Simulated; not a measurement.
# Sr2AgO2F: complex band structure, part 3 of 4

Wanted: the relaxed cell of Sr2AgO2F, its band edges and its decay constants. It is built by putting Ag for Cu, F for Br in the Sr2CuBrO2 structure of space group R-3m, with the volume rescaled by atomic radii. The parent structure comes from the Materials Project.

unnamed code; LDA DFT, plane waves, PAW files (the session's first sound run).

So far, gap on the k-mesh (eV): step 3 (band edges) 2.64.

The structure was built from a prototype and need not be the compound's stable phase.

## (6) Band edges at another level, cutoff 1500 eV

This step: LDA DFT, plane waves, JTH PAW files (unnamed code).

The edges again with JTH files, at the same atoms. Against that run the cutoff is 1500 eV against 420.

input.yaml reads:

```yaml
crystal:
  lattice:
    - [1.9184758263, 1.1076325347, 8.4653165936]
    - [-1.9184758263, 1.1076325347, 8.4653165936]
    - [0.0, -2.2152650694, 8.4653165936]
  atoms:
    - { symbol: Sr, position: [0.2723690455, 0.2723690455, 0.2723690455] }
    - { symbol: Sr, position: [0.7276309545, 0.7276309545, 0.7276309545] }
    - { symbol: Ag, position: [0.5, 0.5, 0.5] }
    - { symbol: F, position: [0.0, 0.0, 0.0] }
    - { symbol: O, position: [0.4216922497, 0.4216922497, 0.4216922497] }
    - { symbol: O, position: [0.5783077503, 0.5783077503, 0.5783077503] }
kpoints:
  mp_grid: { grid: [8, 8, 8] }
  band_path: { path: [VBM, CBM], npoints: 30 }
scf:
  occupations: { method: fixed }
hamiltonian:
  xc: lda
  pseudopotentials: { kind: paw, source: jth }
output:
  eigenvalues: true
```

Started as:

```console
$ dft run input.yaml --threads 2 --pin off --max-ram 4096MiB --backend cpu --events-out ev --progress --plain --runs-dir out
```

Numbers of over 12 decimals in the logs are rounded to 6 here.

Output:

```text
Warning: <dir> the checks of this Sr dataset prove no rule for summing its radial tables, as where they were carried onto another mesh than they were made on, and Gregory's rule is taken, under which a leading mesh point left out moves its sums only by what lay on the interval it spanned. That does not make them correct, and they differ from Quantum ESPRESSO's on this file; a re-export a fraction of a mesh step off can move them. hamiltonian.pseudopotentials.radial_quadrature: simpson_from_first_knot sums it by `pw.x`'s rule; on a PAW file no value gives `pw.x`'s numbers. What more to know: hamiltonian.pseudopotentials.radial_quadrature, in the input reference
Warning: <dir> the checks of this Ag dataset prove no rule for summing its radial tables, as where they were carried onto another mesh than they were made on, and Gregory's rule is taken, under which a leading mesh point left out moves its sums only by what lay on the interval it spanned. That does not make them correct, and they differ from Quantum ESPRESSO's on this file; a re-export a fraction of a mesh step off can move them. hamiltonian.pseudopotentials.radial_quadrature: simpson_from_first_knot sums it by `pw.x`'s rule; on a PAW file no value gives `pw.x`'s numbers. What more to know: hamiltonian.pseudopotentials.radial_quadrature, in the input reference
Warning: <dir> the checks of this F dataset prove no rule for summing its radial tables, as where they were carried onto another mesh than they were made on, and Gregory's rule is taken, under which a leading mesh point left out moves its sums only by what lay on the interval it spanned. That does not make them correct, and they differ from Quantum ESPRESSO's on this file; a re-export a fraction of a mesh step off can move them. hamiltonian.pseudopotentials.radial_quadrature: simpson_from_first_knot sums it by `pw.x`'s rule; on a PAW file no value gives `pw.x`'s numbers. What more to know: hamiltonian.pseudopotentials.radial_quadrature, in the input reference
Warning: <dir> the checks of this O dataset prove no rule for summing its radial tables, as where they were carried onto another mesh than they were made on, and Gregory's rule is taken, under which a leading mesh point left out moves its sums only by what lay on the interval it spanned. That does not make them correct, and they differ from Quantum ESPRESSO's on this file; a re-export a fraction of a mesh step off can move them. hamiltonian.pseudopotentials.radial_quadrature: simpson_from_first_knot sums it by `pw.x`'s rule; on a PAW file no value gives `pw.x`'s numbers. What more to know: hamiltonian.pseudopotentials.radial_quadrature, in the input reference
[...]
Crystal: 6 atoms, lattice volume = 107.931 Å³
Basis set: ecut = 1500 eV, 14219 PW (Γ), FFT grids on a1−a3, a2−a3, a3
Bands: 31, of which v1, the nominal top of the filled ones, is band 25 counted from 1 (24 counted from 0)
Symmetry: 12 space group operations
[...]
k-points: 65 of 512
[...]
SCF iter   1: F=—  HF=-13497.626130 eV  |F-HF|=—  |Δ(HF+E_count)|=         —  Δρ=2.01e-1  dr2=5.01e1  ethr=3.10e-3  ⟨swp⟩=4.9  Hψ=10204  notcnv=0  defer=214
[...]
SCF iter  11: F=-13489.230204 eV  HF=-13489.230204 eV  |F-HF|=3.38e-9  |Δ(HF+E_count)|=   3.25e-7  Δρ=3.95e-6  dr2=1.57e-8  ethr=2.00e-10  ⟨swp⟩=9.9  Hψ=8906  notcnv=0
SCF 1 converged in 11 iterations: F = -13489.230204 eV  dr2 = 1.57e-8
[...]
SCF converged after 11 iterations
Free energy (F): -13489.230204 eV
[...]
Internal energy: -13489.230204 eV  (E = F + TS)
E sigma→0 (E₀):  -13489.230204 eV
Fermi energy:    6.489396 eV
[...]
--- Band table (eV; the first three rows and the last of 65) ---
  k-point 0: bands = [... 21 lower, 4.9274, 4.9274, 5.9636, 5.9636, 9.1256, 11.8633, 12.1367, 13.0223, ... 2 higher]
  k-point 1: bands = [... 21 lower, 4.8935, 4.9818, 6.0110, 6.0365, 9.3250, 11.8150, 12.2349, 13.0620, ... 2 higher]
  k-point 2: bands = [... 21 lower, 5.1237, 5.2063, 6.0913, 6.2186, 9.6588, 11.6260, 12.2594, 12.8294, ... 2 higher]
  k-point 64: bands = [... 21 lower, 4.7729, 4.7729, 6.0560, 6.0560, 9.8722, 10.1301, 12.7402, 12.9371, ... 2 higher]
```

The job ended after 79 s (2 threads of Arm Neoverse V2, shared host; peak memory 1.4 GiB).

This step gave:

- free energy: -13489.2302 eV
- Fermi energy: 6.489 eV
- gap on the k-mesh: 2.636 eV
- gap on path: 2.636 eV, by band count; negative where bands overlap
- direct gap on path: 3.140 eV

The electronic bands at the labelled points (eV, zero at the Fermi level (highest filled level under fixed occupations); v1 is the highest filled band, c1 the lowest empty one):

| point | v4 | v3 | v2 | v1 | c1 | c2 | c3 | c4 |
| --- | --- | --- | --- | --- | --- | --- | --- | --- |
| VBM | -1.15 | -0.45 | -0.06 | 0.00 | 3.14 | 5.00 | 5.08 | 6.19 |
| halfway | -1.37 | -1.28 | -0.40 | -0.27 | 3.17 | 5.14 | 5.77 | 6.34 |
| CBM | -1.56 | -1.56 | -0.53 | -0.53 | 2.64 | 5.37 | 5.65 | 6.53 |

The searched edges give 2.64 eV, as on the mesh.

## (7) Complex bands at another level, cutoff 1500 eV

This step: LDA DFT, plane waves, JTH PAW files; complex bands by layer matching along the plane's normal (unnamed code).

The complex bands at that level, over its own gap, at (0, 0) and (-0.5, 0).

input.yaml reads:

```yaml
crystal:
  lattice:
    - [3.836951653, 0.0, 0.0]
    - [1.918475826, 3.322897604, 0.0]
    - [1.918475826, 1.107632535, 8.465316594]
  atoms:
    - { symbol: Sr, position: [0.7276309545, 0.7276309545, 0.8171071365] }
    - { symbol: Sr, position: [0.2723690455, 0.2723690455, 0.1828928635] }
    - { symbol: Ag, position: [0.5, 0.5, 0.5] }
    - { symbol: F, position: [0.0, 0.0, 0.0] }
    - { symbol: O, position: [0.5783077503, 0.5783077503, 0.2650767491] }
    - { symbol: O, position: [0.4216922497, 0.4216922497, 0.7349232509] }
kpoints:
  mp_grid: { grid: [8, 8, 8] }
scf:
  occupations: { method: fixed }
hamiltonian:
  xc: lda
  pseudopotentials: { kind: paw, source: jth }
output:
  eigenvalues: true
  transmission:
    leads: [[0, 0]]
    kpoints: [[0.0, 0.0], [-0.5, 0.0]]
    e_range: [-1.0, 3.64]
    de: 0.09
```

Output:

```text
[...]
Crystal: 6 atoms, lattice volume = 107.931 Å³
Basis set: ecut = 1500 eV, 14219 PW (Γ)
Bands: 31, of which v1, the nominal top of the filled ones, is band 25 counted from 1 (24 counted from 0)
Symmetry: 12 space group operations
[...]
k-points: 65 of 512
[...]
SCF iter   1: F=—  HF=-13497.625932 eV  |F-HF|=—  |Δ(HF+E_count)|=         —  Δρ=2.01e-1  dr2=5.01e1  ethr=3.10e-3  ⟨swp⟩=4.9  Hψ=10183  notcnv=0  defer=216
[...]
SCF iter  11: F=-13489.230204 eV  HF=-13489.230204 eV  |F-HF|=3.58e-9  |Δ(HF+E_count)|=   3.31e-7  Δρ=3.98e-6  dr2=1.58e-8  ethr=2.00e-10  ⟨swp⟩=9.8  Hψ=8954  notcnv=0
SCF 1 converged in 11 iterations: F = -13489.230204 eV  dr2 = 1.58e-8
[...]
transmission: 20 of 40 steps passed
transmission: 40 of 40 steps passed
SCF converged after 11 iterations
Free energy (F): -13489.230204 eV
[...]
Internal energy: -13489.230204 eV  (E = F + TS)
E sigma→0 (E₀):  -13489.230204 eV
Fermi energy:    6.489396 eV
[...]
--- Band table (eV; the first three rows and the last of 65) ---
  k-point 0: bands = [... 21 lower, 4.9274, 4.9274, 5.9636, 5.9636, 9.1256, 11.8633, 12.1367, 13.0223, ... 2 higher]
  k-point 1: bands = [... 21 lower, 4.9041, 4.9041, 5.9784, 5.9784, 9.1802, 11.4779, 12.4259, 13.0091, ... 2 higher]
  k-point 2: bands = [... 21 lower, 4.8490, 4.8490, 6.0122, 6.0122, 9.3435, 10.9644, 12.6436, 12.9783, ... 2 higher]
  k-point 64: bands = [... 21 lower, 5.1889, 6.1967, 6.4057, 6.4329, 10.2684, 11.2312, 12.0785, 12.4922, ... 2 higher]
--- Transmission ---
  basis      : 397 plane waves across, 20 finite elements along
  points     : 2, as listed
[...]
crystal 0  : O2Sr2F1Ag1, at the sites [0, 0], period 8.4653 Å: whole cells are its period
[...]
channels       : 0.000000e0 a spin
[...]
slowest decay  : 0.4474 /Å at (0.0000, 0.0000)
```

Wall time 4.1 min (2 threads); peak memory 2.7 GiB; 8.1 min of CPU time.

Numbers from this step:

```
level to which the leads are filled                       : 1.318 eV from the Fermi level
decay constant at the filling level, zone centre          : 0.4474 Å⁻¹
decay constant at the filling level, slowest listed point : 0.4474 Å⁻¹
```

K parallel (0, 0); values up to 1.5 1/Å, a degenerate pair printed once or twice; energies at which all values exceed this have no row. The Im kz of the slowest decaying states by energy, zero at the highest filled level on the SCF mesh:

```csv
energy (eV),decay 1 (Å⁻¹),decay 2 (Å⁻¹),decay 3 (Å⁻¹),decay 4 (Å⁻¹)
-1.0000,0.277,0.458,1.04,1.21
-0.7300,0.244,0.471,1.04,1.20
-0.4600,0.479,1.05,1.18,-
-0.2800,0.277,0.482,1.05,1.18
-0.0100,0.407,0.484,1.04,1.16
0.2600,0.482,0.483,1.04,1.15
0.5300,0.478,0.538,1.04,1.13
0.7100,0.473,0.568,1.03,1.12
0.9800,0.464,0.605,1.03,1.11
1.2500,0.452,0.635,1.02,1.09
1.5200,0.437,0.659,1.02,1.07
1.7900,0.417,0.678,1.01,1.05
1.9700,0.341,0.462,0.688,1.00
2.2400,0.253,0.487,0.700,0.998
2.5100,0.141,0.500,0.708,0.992
2.7800,0.508,0.712,0.971,0.987
2.9600,0.512,0.713,0.955,0.984
3.2300,0.515,0.710,0.930,0.981
3.5000,0.0287,0.516,0.704,0.903
```

K parallel (-0.5, 0); values up to 1.5 1/Å, a degenerate pair printed once or twice; energies at which all values exceed this have no row. Table of Im kz of the slowest decaying states by energy, zero at the highest filled level on the SCF mesh:

| energy (eV) | decay 1 (Å⁻¹) | decay 2 (Å⁻¹) | decay 3 (Å⁻¹) | decay 4 (Å⁻¹) |
| --- | --- | --- | --- | --- |
| -1.00 | 0.287 | 0.350 | 0.358 | 0.984 |
| -0.82 | 0.263 | 0.363 | 0.445 | 0.973 |
| -0.64 | 0.185 | 0.362 | 0.478 | 0.961 |
| -0.46 | 0.341 | 0.483 | 0.947 | 1.24 |
| -0.28 | 0.282 | 0.284 | 0.458 | 0.932 |
| -0.10 | 0.357 | 0.368 | 0.914 | 1.27 |
| -0.01 | 0.195 | 0.399 | 0.905 | 1.28 |
| 0.08 | 0.298 | 0.375 | 0.426 | 0.895 |
| 0.26 | 0.398 | 0.473 | 0.526 | 0.874 |
| 0.44 | 0.457 | 0.515 | 0.603 | 0.823 |
| 0.62 | 0.500 | 0.563 | 0.656 | 0.700 |
| 0.80 | 0.535 | 0.612 | 0.698 | 0.954 |
| 0.98 | 0.565 | 0.594 | 0.731 | 0.961 |
| 1.16 | 0.578 | 0.588 | 0.759 | 0.964 |
| 1.43 | 0.554 | 0.615 | 0.794 | 0.962 |
| 1.61 | 0.537 | 0.628 | 0.813 | 0.958 |
| 1.79 | 0.519 | 0.638 | 0.830 | 0.953 |
| 1.97 | 0.500 | 0.645 | 0.846 | 0.946 |
| 2.15 | 0.480 | 0.650 | 0.860 | 0.939 |
| 2.33 | 0.457 | 0.652 | 0.874 | 0.931 |
| 2.51 | 0.430 | 0.652 | 0.886 | 0.922 |
| 2.69 | 0.397 | 0.651 | 0.899 | 0.913 |
| 2.87 | 0.352 | 0.646 | 0.904 | 0.911 |
| 3.05 | 0.262 | 0.640 | 0.894 | 0.924 |
| 3.23 | 0.208 | 0.346 | 0.631 | 0.883 |
| 3.41 | 0.262 | 0.378 | 0.620 | 0.872 |
| 3.59 | 0.274 | 0.391 | 0.607 | 0.860 |

At the listed wavevectors the last open channel is at -0.01 eV and the next at +2.69 eV on the grid. At +1.34 eV, the grid energy nearest the filling level (the middle of the gap on the SCF mesh), the slowest state at the listed wavevectors decays with κ = 0.447 Å⁻¹, its amplitude falling by e over 2.2 Å; the first such run, plane (001), gave 0.446 Å⁻¹ over as many of its listed wavevectors.

## (8) A repeat with changed settings

This step: LDA DFT, plane waves, PAW files; complex bands by layer matching along the plane's normal; changed: scf.initial_density.chi_scale = 0.0, scf.algorithm = "direct_min" (unnamed code).

This run repeats an earlier one, its twin (the complex run, plane (001)), with two settings changed (scf.initial_density.chi_scale, scf.algorithm; files written aside). It is meant to test whether the numerical route changes the result or only the time. Where the input is shown as a difference, that is against the step before, not the twin.

Edit input.yaml of step 7 so:

```diff
@@ -16,5 +16,6 @@
   occupations: { method: fixed }
+  initial_density: { chi_scale: 0.0 }
+  algorithm: direct_min
 hamiltonian:
   xc: lda
-  pseudopotentials: { kind: paw, source: jth }
 output:
@@ -23,3 +24,3 @@
     leads: [[0, 0]]
-    kpoints: [[0.0, 0.0], [-0.5, 0.0]]
+    kpoints: [[0.0, 0.0], [-0.5, 0.0], [0.5, 0.0]]
     e_range: [-1.0, 3.64]
```

Output:

```text
[...]
davidson cushion auto → on  (no smearing: the cushion is to keep the highest requested band from converging to the state above it; pin scf.eigensolver.cushion to override)
Crystal: 6 atoms, lattice volume = 107.931 Å³
Basis set: ecut = 420 eV, 2093 PW (Γ)
Bands: 35, of which v1, the nominal top of the filled ones, is band 29 counted from 1 (28 counted from 0)
Symmetry: 12 space group operations
[...]
k-points: 65 of 512
[...]
SCF iter   9: F=-16257.528080 eV  HF=-16257.528080 eV  |F-HF|=2.93e-8  |Δ(HF+E_count)|=   1.64e-7  Δρ=6.38e-6  dr2=3.15e-8  ethr=1.29e-9  ⟨swp⟩=3.2  Hψ=6186  notcnv=0
SCF 1 converged in 9 iterations: F = -16257.528080 eV  dr2 = 3.15e-8
[...]
transmission: 13 of 39 steps passed
transmission: 26 of 39 steps passed
transmission: 39 of 39 steps passed
SCF converged after 9 iterations
Stability not checked: this state was not tested for a lower state beside it, because a direct minimisation reached the state, and no test of it is asked (direct_minimisation; see scf.lower_state_search)
Free energy (F): -16257.528080 eV
[...]
Internal energy: -16257.528080 eV  (E = F + TS)
E sigma→0 (E₀):  -16257.528080 eV
Fermi energy:    7.126305 eV
[...]
--- Band table (eV; the first three rows and the last of 65) ---
  k-point 0: bands = [... 25 lower, 5.5488, 5.5488, 6.6036, 6.6036, 9.7653, 12.4971, 12.7477, 13.6474, ... 2 higher]
  k-point 1: bands = [... 25 lower, 5.5255, 5.5255, 6.6181, 6.6181, 9.8192, 12.1066, 13.0439, 13.6338, ... 2 higher]
  k-point 2: bands = [... 25 lower, 5.4702, 5.4702, 6.6515, 6.6515, 9.9808, 11.5955, 13.2639, 13.6022, ... 2 higher]
  k-point 64: bands = [... 25 lower, 5.8127, 6.8433, 7.0494, 7.0704, 10.8995, 11.8632, 12.7087, 13.1150, ... 2 higher]
--- Transmission ---
  basis      : 109 plane waves across, 13 finite elements along
  points     : 3, as listed
[...]
channels       : 0.000000e0 a spin
[...]
slowest decay  : 0.4464 /Å at (0.0000, 0.0000)
```

Elapsed: 44 s, on 2 threads; peak memory 0.76 GiB.

Numbers from this step:

```yaml
free_energy: -16257.5281 eV
fermi_energy: 7.126 eV
gap_on_the_k_mesh: 2.639 eV
level_to_which_the_leads_are_filled: 1.319 eV from the Fermi level
decay_constant_at_the_filling_level_zone_centre: 0.4464 Å⁻¹
decay_constant_at_the_filling_level_slowest_listed_point: 0.4464 Å⁻¹
```

K parallel (0, 0); values up to 1.5 1/Å, a degenerate pair printed once or twice; energies at which all values exceed this have no row. The Im kz of the slowest decaying states by energy, zero at the highest filled level on the SCF mesh:

```
energy (eV)  decay 1 (Å⁻¹)  decay 2 (Å⁻¹)  decay 3 (Å⁻¹)  decay 4 (Å⁻¹)
      -1.00          0.280          0.458           1.04           1.21
      -0.82          0.267          0.467           1.04           1.20
      -0.64          0.207          0.474           1.04           1.19
      -0.46          0.479           1.04           1.18              -
      -0.28          0.277          0.482           1.04           1.17
      -0.10          0.373          0.483           1.04           1.17
      -0.01          0.407          0.483           1.04           1.16
       0.08          0.436          0.483           1.04           1.16
       0.26          0.481          0.483           1.04           1.15
       0.44          0.479          0.522           1.04           1.14
       0.62          0.475          0.554           1.03           1.13
       0.80          0.470          0.581           1.03           1.11
       0.98          0.463          0.605           1.02           1.10
       1.16          0.456          0.625           1.02           1.09
       1.43          0.441          0.651           1.01           1.07
       1.61          0.430          0.665           1.01           1.06
       1.79          0.416          0.677           1.00           1.05
       1.97          0.346          0.453          0.688           1.00
       2.15          0.286          0.474          0.696          0.996
       2.33          0.224          0.487          0.703          0.992
       2.51          0.144          0.495          0.707          0.988
       2.69          0.501          0.710          0.977          0.984
       2.87          0.505          0.712          0.961          0.981
       3.05          0.508          0.711          0.944          0.978
       3.23          0.511          0.709          0.927          0.975
       3.41         0.0218          0.512          0.705          0.910
       3.59         0.0244          0.512          0.699          0.891
```

K parallel (-0.5, 0); values up to 1.5 1/Å, a degenerate pair printed once or twice; energies at which all values exceed this have no row. Table of Im kz of the slowest decaying states by energy, zero at the highest filled level on the SCF mesh:

```
energy (eV)  decay 1 (Å⁻¹)  decay 2 (Å⁻¹)  decay 3 (Å⁻¹)  decay 4 (Å⁻¹)
    -1.0000          0.291          0.353          0.371          0.948
    -0.7300          0.242          0.367          0.470          0.966
    -0.4600          0.343          0.485          0.947           1.24
    -0.2800          0.276          0.288          0.459          0.931
    -0.0100          0.182          0.397          0.904           1.28
     0.2600          0.393          0.471          0.527          0.873
     0.5300          0.476          0.535          0.632          0.763
     0.7100          0.514          0.611          0.637          0.678
     0.9800          0.561          0.595          0.731          0.957
     1.2500          0.570          0.596          0.771          0.960
     1.5200          0.545          0.619          0.803          0.956
     1.7900          0.519          0.635          0.830          0.949
     1.9700          0.500          0.643          0.846          0.942
     2.2400          0.468          0.649          0.867          0.931
     2.5100          0.429          0.649          0.886          0.918
     2.7800          0.376          0.645          0.904          0.904
     2.9600          0.316          0.640          0.894          0.917
     3.2300          0.212          0.351          0.627          0.879
     3.5000          0.271          0.388          0.609          0.862
```

K parallel (0.5, 0); values up to 1.5 1/Å, a degenerate pair printed once or twice; energies at which all values exceed this have no row. The Im kz of the slowest decaying states by energy, zero at the highest filled level on the SCF mesh:

| energy (eV) | decay 1 (Å⁻¹) | decay 2 (Å⁻¹) | decay 3 (Å⁻¹) | decay 4 (Å⁻¹) |
| --- | --- | --- | --- | --- |
| -1.00 | 0.291 | 0.353 | 0.371 | 0.948 |
| -0.82 | 0.268 | 0.366 | 0.450 | 0.972 |
| -0.64 | 0.195 | 0.364 | 0.481 | 0.960 |
| -0.46 | 0.343 | 0.485 | 0.947 | 1.24 |
| -0.28 | 0.276 | 0.288 | 0.459 | 0.931 |
| -0.10 | 0.357 | 0.365 | 0.914 | 1.27 |
| -0.01 | 0.182 | 0.397 | 0.904 | 1.28 |
| 0.08 | 0.292 | 0.377 | 0.424 | 0.895 |
| 0.26 | 0.393 | 0.471 | 0.527 | 0.873 |
| 0.44 | 0.453 | 0.514 | 0.603 | 0.849 |
| 0.62 | 0.496 | 0.561 | 0.656 | 0.709 |
| 0.80 | 0.531 | 0.614 | 0.698 | 0.948 |
| 0.98 | 0.561 | 0.595 | 0.731 | 0.957 |
| 1.16 | 0.578 | 0.586 | 0.759 | 0.960 |
| 1.43 | 0.554 | 0.612 | 0.793 | 0.958 |
| 1.61 | 0.537 | 0.626 | 0.813 | 0.954 |
| 1.79 | 0.519 | 0.635 | 0.830 | 0.949 |
| 1.97 | 0.500 | 0.643 | 0.846 | 0.942 |
| 2.15 | 0.479 | 0.647 | 0.860 | 0.935 |
| 2.33 | 0.456 | 0.649 | 0.873 | 0.927 |
| 2.51 | 0.429 | 0.649 | 0.886 | 0.918 |
| 2.69 | 0.396 | 0.647 | 0.898 | 0.909 |
| 2.87 | 0.350 | 0.643 | 0.899 | 0.910 |
| 3.05 | 0.254 | 0.636 | 0.889 | 0.923 |
| 3.23 | 0.212 | 0.351 | 0.627 | 0.879 |
| 3.41 | 0.263 | 0.380 | 0.616 | 0.867 |
| 3.59 | 0.274 | 0.393 | 0.602 | 0.856 |

The least decay constant is 0.446 Å⁻¹ against 0.446 Å⁻¹ in the twin: no change within 1 %, at 2.7 times the CPU time.

[end of part 3 of 4]

[Logs are printed without paths, hosts, clocks, repeated set-up lines and the standing remarks that a program may print on its own settings, such as how far it seeks lower states.]

[Hosts, paths, dates, database ids (printed as entryN), source tags and the programs' standing remarks are cut or masked in the printed files.]
